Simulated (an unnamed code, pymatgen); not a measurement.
# Powder pattern of Lu3Au

Space group P4/mmm (no. 123), a = 3.1135 Å, c = 12.3657 Å.

| site | atom | x | y | z |
| --- | --- | --- | --- | --- |
| 1a | Au | 0 | 0 | 0 |
| 2g | Lu | 0 | 0 | 0.7746 |
| 1b | Lu | 0 | 0 | 1/2 |

A made-up structure: cell and coordinates come from a PBE relaxation of a made-up starting structure.

Give the powder pattern for neutrons of λ = 1 Å, 2θ from 2° to 40° (lines of intensity 1 or more; no thermal factor).

| 2θ (°) | d (Å) | I | hkl |
| --- | --- | --- | --- |
| 4.635 | 12.3657 | 6.3 | 001 |
| 13.935 | 4.1219 | 3.7 | 003 |
| 18.482 | 3.1135 | 100.0 | 100 |
| 18.616 | 3.0914 | 40.7 | 004 |
| 19.064 | 3.0193 | 1.5 | 101 |
| 23.221 | 2.4844 | 5.4 | 103 |
| 23.328 | 2.4731 | 4.1 | 005 |
| 26.254 | 2.2016 | 50.7 | 110 |
| 26.349 | 2.1937 | 83.2 | 104 |
| 29.840 | 1.9419 | 3.4 | 113 |
| 29.926 | 1.9365 | 10.1 | 105 |
| 32.379 | 1.7933 | 56.4 | 114 |
| 32.884 | 1.7665 | 2.9 | 007 |
| 33.829 | 1.7186 | 2.8 | 106 |
| 35.403 | 1.6444 | 7.4 | 115 |
| 37.469 | 1.5568 | 26.1 | 200 |
| 37.747 | 1.5457 | 5.8 | 008 |
| 37.983 | 1.5365 | 9.0 | 107 |
| 38.819 | 1.5046 | 2.2 | 116 |

The strongest lines are 100 at 18.48°, 104 at 26.35° and 114 at 32.38°. These are simulated lines (pymatgen; kinematic powder neutron diffraction, constant wavelength, bound coherent scattering lengths of natural elements, Lorentz factor 1/(sin² θ cos θ), nuclear scattering alone).

Intensity goes as |F|² × multiplicity × Lorentz factor, with F = Σ b exp(−B s²) × Σ exp 2πi(hx + ky + lz) over the elements, s = sin θ/λ (b in fm):

| hkl | s (Å⁻¹) | Au: b·T × phase sum | Lu: b·T × phase sum | abs F | m | L | I |
| --- | --- | --- | --- | --- | --- | --- | --- |
| 100 | 0.161 | 7.63 × (1.00) | 7.21 × (3.00) | 29.3 | 4 | 39.3 | 100.0 |
| 106 | 0.291 | 7.63 × (1.00) | 7.21 × (-0.20) | 6.2 | 8 | 12.3 | 2.8 |
| 110 | 0.227 | 7.63 × (1.00) | 7.21 × (3.00) | 29.3 | 4 | 19.9 | 50.7 |

For 100, |F| is 100 % of what all atoms in phase would give; for 106 it is 21 %.

What the underlying runs cost (Lu3Au), all on 4 threads of Intel Xeon Platinum 8375C at 2.90GHz (Ice Lake), shared host:

| program | run | level | atoms | k-mesh | cutoff | wall time |
| --- | --- | --- | --- | --- | --- | --- |
| pymatgen | neutron powder pattern | – | – | – | – | 1.2 s |
| unnamed code | cell relaxation | PBE | 4 | 8×8×3 | 420 eV | 26 s |

[A formula made up here can match a known compound.]
